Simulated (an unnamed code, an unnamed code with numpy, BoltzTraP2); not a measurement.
## KMgBr3 (invented, perovskite type): Seebeck coefficient, 300 K against p-type doping, fitted and tested on a withheld row

System: KMgBr3 (invented, perovskite type), 1 K, 1 Mg and 3 Br in the cell, space group Pm-3m. Cell as run: a = 5.361, b = 5.361, c = 5.361 Å, angles 90.0, 90.0, 90.0°, 5 atoms. From the study “Band extrema and thermoelectric coefficients of KMgBr3 (invented, perovskite type)”.

Method: DFT PBE, scalar-relativistic, plane waves, PAW (unnamed code). Settings shared by all rows: cutoff 420 eV. The valence top is 3-fold degenerate, so holes have several branches whose masses depend on direction. Spin–orbit coupling, left out here, would split a branch off, which lowers the hole density of states and the p-type Seebeck coefficient. Semilocal functionals usually give gaps that are too small, and light masses that are too light along with them. Spin–orbit coupling is left out, which can shift and split bands of the heavier elements. The structure was built on a prototype and is not known to exist; its stability against other structures was not tested.

Boltzmann transport in rigid bands with a constant relaxation time, without phonon drag. Mean of the diagonal.

Results; the value marked ? is withheld:

```csv
p-type doping (cm⁻³),"Seebeck coefficient, 300 K (μV/K)"
1.000e17,904.1
1.000e18,705.7
3.000e18,611.1
1.000e19,?
3.000e19,412.8
1.000e20,309.6
3.000e20,216.5
1.000e21,119.7
```

What Seebeck coefficient, 300 K should the row at p-type doping = 1.000e19 cm⁻³ hold? Fit a suitable law to the other rows.

**Law.** For a non-degenerate semiconductor the Seebeck coefficient moves by (k/e) ln 10 = 198 μV/K for each decade of carriers, a straight line in log10 n. Only rows with |S| over 200 μV/K (a picked bound, near the onset of degeneracy) and past any maximum of |S| are used. In symbols, S = c0 + c1 log10 n, with Seebeck coefficient, 300 K in μV/K.

**Fit.** Least squares on 6 rows: the means are 18.9052 for log10 n and 526.633 for the value; the sums about the means are Sxx = 8.62863 and Sxy = -1707.57. So c1 = Sxy/Sxx = -197.896 and c0 = 526.633 − c1 × 18.9052 = 4267.9.

```csv
p-type doping (cm⁻³),log10 n,computed,fit,computed − fit
1.000e17,17,904.1,903.67,0.43
1.000e18,18,705.7,705.77,-0.07
3.000e18,18.477,611.1,611.38,-0.28
3.000e19,19.477,412.8,413.48,-0.68
1.000e20,20,309.6,309.98,-0.38
3.000e20,20.477,216.5,215.58,0.92
```

The slope is -198 μV/K a decade, 100 % of the non-degenerate 198.

**Prediction.** At p-type doping = 1.000e19 cm⁻³, log10 n = 19, so the law predicts 507.88 μV/K. The computed value is 507.4 μV/K, 0.48 below the prediction (0.1 % of it). The row lies between fitted rows, so this is an interpolation. The miss is about equal to the rms residual of the fit, 0.53.

Wall times in the study that this comes from, which may hold more runs than are used here (unnamed code, PBE, KMgBr3, 5 atoms, k-mesh 4×4×4, cutoff 420 eV), all on 4 threads of AMD EPYC 9R45 (Zen 5), shared host:

| run | dense mesh | runs | wall time |
| --- | --- | --- | --- |
| SCF | – | 2 | 0.39 to 1.2 s each |
| cell relaxation | – | 2 | 0.84 to 1.3 s each |
| SCF, dense-mesh levels and bands, from a saved state | 10×10×10 | 1 | 1.7 s |
| SCF and states at listed k-points, from a saved state | – | 1 | 2.6 s |

[Launcher and loader lines and one remark on files are left out of these logs.]

[Logs are printed without paths, hosts, clocks, repeated set-up lines and the standing remarks that a program may print on its own settings, such as how far it seeks lower states.]

[Hosts, paths, dates, database ids (printed as entryN), source tags and the programs' standing remarks are cut or masked in the printed files.]
